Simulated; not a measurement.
# Scatterers in a linear Zr chain, part 7 of 7

Aim: how strongly do single defects scatter electrons in this chain?

DFT PBE, plane waves, PAW; relaxation of a chain's period (the session's first sound run).

So far, conductance of the junction (G₀): step 5 (the open system, 12 atoms) 1.70; step 8 (transmission between the leads, 12 atoms) 1.17; step 11 (the open system, 14 atoms) 0.0587.

## (13) A varied input

This step: DFT PBE, plane waves, PAW; transmission of a junction in a chain; changed: crystal.symmetry = {"detect": false}, scf.mixing.preconditioner = "ldos".

System of this step: linear Zr chain, one Zr replaced by In. The cell holds 12 atoms: 11 Zr and 1 In. Cell: a = 7.500 Å, b = 7.500 Å, c = 29.868 Å, α = 90.0°, β = 90.0°, γ = 90.0°. Regions: held atoms, 7 atoms (7 Zr); free atoms, 5 atoms (4 Zr and 1 In). Vacuum lies along a and b. The structure's axis is c.

The atoms of the transmission run (one Zr replaced by In) are kept and the input is varied, to see whether the result depends on it. The ELF is not written this time.

Input file input.yaml:

```yaml
crystal:
  lattice:
    - [7.5, 0.0, 0.0]
    - [0.0, 7.5, 0.0]
    - [0.0, 0.0, 29.8683865768]
  atoms:
    - { symbol: Zr, position: [0.5, 0.5, 0.0], spin: 0.55 }
    - { symbol: Zr, position: [0.5, 0.5, 0.084990604], spin: 0.55 }
    - { symbol: Zr, position: [0.5, 0.5, 0.169981208], spin: 0.55 }
    - { symbol: Zr, position: [0.5, 0.5, 0.254971812], spin: 0.55 }
    - { symbol: Zr, position: [0.5, 0.5, 0.3368596507], spin: 0.23 }
    - { symbol: Zr, position: [0.5, 0.5, 0.4112359177], spin: 0.18 }
    - { symbol: In, position: [0.5, 0.5, 0.5] }
    - { symbol: Zr, position: [0.5, 0.5, 0.5887640823], spin: 0.18 }
    - { symbol: Zr, position: [0.5, 0.5, 0.6631403493], spin: 0.23 }
    - { symbol: Zr, position: [0.5, 0.5, 0.745028188], spin: 0.55 }
    - { symbol: Zr, position: [0.5, 0.5, 0.830018792], spin: 0.55 }
    - { symbol: Zr, position: [0.5, 0.5, 0.915009396], spin: 0.55 }
  symmetry: { detect: false }
magnetization:
  spin_polarized: true
kpoints:
  mp_grid: { grid: [1, 1, 5] }
scf:
  occupations: { method: fermi_dirac, width: 0.05 }
  mixing: { preconditioner: ldos }
hamiltonian:
  xc: pbe
output:
  transmission:
    e_range: [-2, 2]
    de: 0.035
    kmesh: [1, 1]
    reduced_basis: true
    leads: [[11, 0]]
  dos: { projected: true, e_range: [-4, 3] }
  write_potential: true
  write_density: true
  volumetric_format: npy
```

On the command line:

```console
> dft run input.yaml --threads 4 --pin off --max-ram 8192MiB --backend cpu --events-out ev --progress --plain --runs-dir out
```

Numbers of over 12 decimals in the logs are rounded to 6 here.

The program printed:

```text
[...]
Crystal: 12 atoms, lattice volume = 1680.097 Å³
Basis set: ecut = 420 eV, 32867 PW (Γ)
Bands: 90, of which v1, the nominal top of the filled ones, is band 73 counted from 1 (72 counted from 0)
Symmetry: 1 space group operations
k-points: 3 of 5 (time reversal used)
[...]
Starting moments: Σ|m| = 4.67 μB on 11 of 12 sites
[...]
SCF iter   1: F=—  HF=-51570.424074 eV  |F-HF|=—  |Δ(HF+E_count)|=         —  Δρ=1.77e-2 (↑1.69e-2 ↓1.77e-2)  dr2=4.62e1  dr2_m=1.26e-1  M=4.999 μB ∫|m|=5.000 μB  β_m=0.30  ethr=3.10e-3  ⟨swp⟩=7.0  Hψ=1872  notcnv=0
[...]
SCF iter  37: F=-51577.938201 eV  HF=-51577.938201 eV  |F-HF|=2.90e-9  |Δ(HF+E_count)|=   5.92e-9  Δρ=3.21e-7 (↑3.21e-7 ↓2.09e-7)  dr2=6.64e-9  dr2_m=7.65e-10  M=7.355 μB ∫|m|=7.366 μB  ethr=1.44e-11  ⟨swp⟩=1.7  Hψ=1453  notcnv=0
SCF 1 converged in 37 iterations: F = -51577.938201 eV  dr2 = 6.64e-9
[...]
transmission: 76 of 456 steps passed
transmission: 114 of 456 steps passed
[...]
transmission: 456 of 456 steps passed
[...]
SCF converged after 37 iterations
Magnetization: 7.3548 μB (76.1774 up, 68.8226 down)
Absolute magnetization: 7.3690 μB (∫|ρ↑−ρ↓|, with the PAW one-centre terms)
[...]
Per-site moments (μB) at R_I (Å): [(0.210419, 1.047145), (0.275232, 1.047145), (0.142396, 1.047145), (0.373227, 1.008916), (0.228217, 0.916368), (0.186849, 0.916368), (0.043834, 1.093636), (0.186849, 0.916368), (0.228217, 0.916368), (0.373227, 1.008916), (0.142396, 1.047145), (0.275232, 1.047145)]
Free energy (F): -51577.938201 eV
[...]
Internal energy: -51577.719468 eV  (E = F + TS)
E sigma→0 (E₀):  -51577.828835 eV
Entropy (-TS):   -0.218733 eV (-18.228 meV/atom)
Fermi energy:    -0.576024 eV
[...]
--- Band table (eV; the first three rows and the last of 6) ---
  k-point 0 ↑: bands = [... 69 lower, -0.9554, -0.8595, -0.8075, -0.7737, -0.7737, -0.7101, -0.7006, -0.6705, ... 13 higher]
  k-point 1 ↑: bands = [... 69 lower, -0.8588, -0.8091, -0.7911, -0.7084, -0.7001, -0.6749, -0.6749, -0.6713, ... 13 higher]
  k-point 2 ↑: bands = [... 69 lower, -0.8577, -0.8118, -0.7057, -0.6992, -0.6726, -0.5963, -0.5178, -0.5178, ... 13 higher]
  k-point 2 ↓: bands = [... 69 lower, -0.3717, -0.3136, -0.2928, -0.2558, -0.2187, -0.2022, -0.2022, -0.1589, ... 13 higher]
--- Transmission ---
  basis      : 497 plane waves across, 38 finite elements along
  points     : 1, standing for a mesh of 1 x 1
[...]
filled         : 19.6 meV under the level at which it is neutral
    channels       : 6.000000e0 up, 4.000000e0 down
[...]
junction   : crystal 0 to crystal 0, 0.57 to 27.90 Å
    transmission   : 2.069223e0 up, 1.304822e0 down
[...]
conductance    : 2.3378e14 S/m² at 300 K (2.3445e14 on every other energy)
[...]
resistance     : 2.7993e-3 Ω µm² beyond half of each lead's own
```

It took 2.2 min on 4 threads of Intel Xeon Platinum 8488C (Sapphire Rapids), shared host; peak memory 3.4 GiB; 8.2 min of CPU time.

Numbers from this step:

| Item | Value |
| --- | --- |
| energy at zero smearing | -51577.8288 eV |
| total moment | 7.355 μB |
| absolute moment | 7.369 μB |
| transmission at the energy nearest the Fermi level, spin up | 2.069 |
| transmission at the energy nearest the Fermi level, spin down | 1.305 |
| step of the lead's Hamiltonian | 91.8 meV |
| conductance of the junction | 1.697 G₀ |

The transmission by energy, zero at the Fermi level:

```
energy (eV)  spin up  spin down
     -2.000    0.420      0.161
     -1.895    0.548      0.234
     -1.790    0.679      0.335
     -1.685    0.820      0.475
     -1.615    0.883      0.589
     -1.510    0.623      0.960
     -1.405    0.840       1.15
     -1.300     1.06       1.19
     -1.195     1.04       1.14
     -1.090     1.02      0.967
     -0.985     1.01       1.10
     -0.915     1.01       1.10
     -0.810     1.04       1.06
     -0.705     1.11       1.00
     -0.600     1.25      0.949
     -0.495     1.45      0.919
     -0.390     1.67      0.921
     -0.285     1.85      0.962
     -0.215     1.94       1.01
     -0.110     2.01       1.13
     -0.005     2.07       1.30
      0.100     2.14       1.54
      0.205     2.25       1.84
      0.310     2.42       2.18
      0.415     2.58       2.50
      0.450     2.60       2.58
      0.485     2.59       2.63
      0.555     2.47       2.67
      0.590     2.36       2.67
      0.695     1.92       2.55
      0.800     1.50       2.31
      0.905     1.17       2.02
      1.010    0.945       1.70
      1.115    0.774       1.39
      1.185    0.681       1.21
      1.290    0.572      0.971
      1.395    0.505      0.802
      1.500    0.448      0.697
      1.605    0.447      0.646
      1.710    0.449      0.748
      1.745    0.450       1.95
      1.815    0.452      0.542
      1.885    0.457      0.542
```

Table of open channels of the lead by energy, zero at the Fermi level:

```
energy (eV)  spin up  spin down
     -2.000        1          1
     -1.895        1          1
     -1.790        1          1
     -1.685        3          1
     -1.615        3          1
     -1.510        3          3
     -1.405        3          3
     -1.300        4          3
     -1.195        4          3
     -1.090        4          3
     -0.985        4          3
     -0.915        4          4
     -0.810        4          4
     -0.705        4          4
     -0.600        4          4
     -0.495        4          4
     -0.390        4          4
     -0.285        5          4
     -0.215        5          4
     -0.110        5          4
     -0.005        6          4
      0.100        6          4
      0.205        6          4
      0.310        6          6
      0.415        6          6
      0.485        6          6
      0.590        6          6
      0.695        6          6
      0.800        6          6
      0.905        6          6
      1.010        6          6
      1.115        6          6
      1.185        6          6
      1.290        6          6
      1.395        6          6
      1.500        4          6
      1.605        4          6
      1.710        4          6
      1.815        4          4
      1.885        3          4
```

It took 2.2 min against 1.8 min for the run it varies, and the conductance is 1.70 G₀ against 1.70 G₀.

The total moment, absolute moment, transmission at the energy nearest the Fermi level, spin up and transmission at the energy nearest the Fermi level, spin down stay within 0.2 % plus 0.001 of the run it varies.

## (14) Results

| Property | Result |
| --- | --- |
| conductance of the perfect wire | 4.97 G₀ |
| conductance, one Zr replaced by In | 1.70 G₀ |
| thermopower, one Zr replaced by In | -5.54 μV/K |
| spin polarisation of T at the Fermi level, one Zr replaced by In | 22.4 % |
| conductance, two Zr replaced by As, 2 periods apart | 1.17 G₀ |
| thermopower, two Zr replaced by As, 2 periods apart | 2.11 μV/K |
| conductance, CC set into the chain | 0.0587 G₀ |
| thermopower, CC set into the chain | 6.80 μV/K |

The lowest conductance comes with CC set into the chain (0.0587 G₀) and the highest with one Zr replaced by In (1.70 G₀). With one Zr replaced by In, 34 % of the conductance of that run's own lead (4.92 G₀) is left. With two Zr replaced by As, 2 periods apart, 26 % of the conductance of that run's own lead (4.52 G₀) is left, but 23 % of the perfect wire's own run (4.97 G₀): the two leads differ, so the share is not well defined. With CC set into the chain, 1 % of the conductance of that run's own lead (5.00 G₀) is left, so it blocks most of the current. Transport is coherent and elastic here: the atoms are frozen, so scattering by vibrations plays no part. The free region is short: held atoms still bear up to 8.2 eV/Å after a relaxation, and in that cell it isn't centred on the defect. No search over magnetic orders was made; another may lie lower. In 4 runs the program finds the step of the lead's Hamiltonian too large, so longer leads may change the transmission. One term of the program's error estimate for a conductance, of a junction or of the perfect wire, reaches 24 % in this session. For the perfect chain only parallel moments were started; its antiparallel and spiral orders were not tested. The lead's cell of one atom keeps the chain straight and evenly spaced; a zigzag or dimerised form may lie lower.

[Logs are printed without paths, hosts, clocks, repeated set-up lines and the standing remarks that a program may print on its own settings, such as how far it seeks lower states.]

[Hosts, paths, dates, database ids (printed as entryN), source tags and the programs' standing remarks are cut or masked in the printed files.]
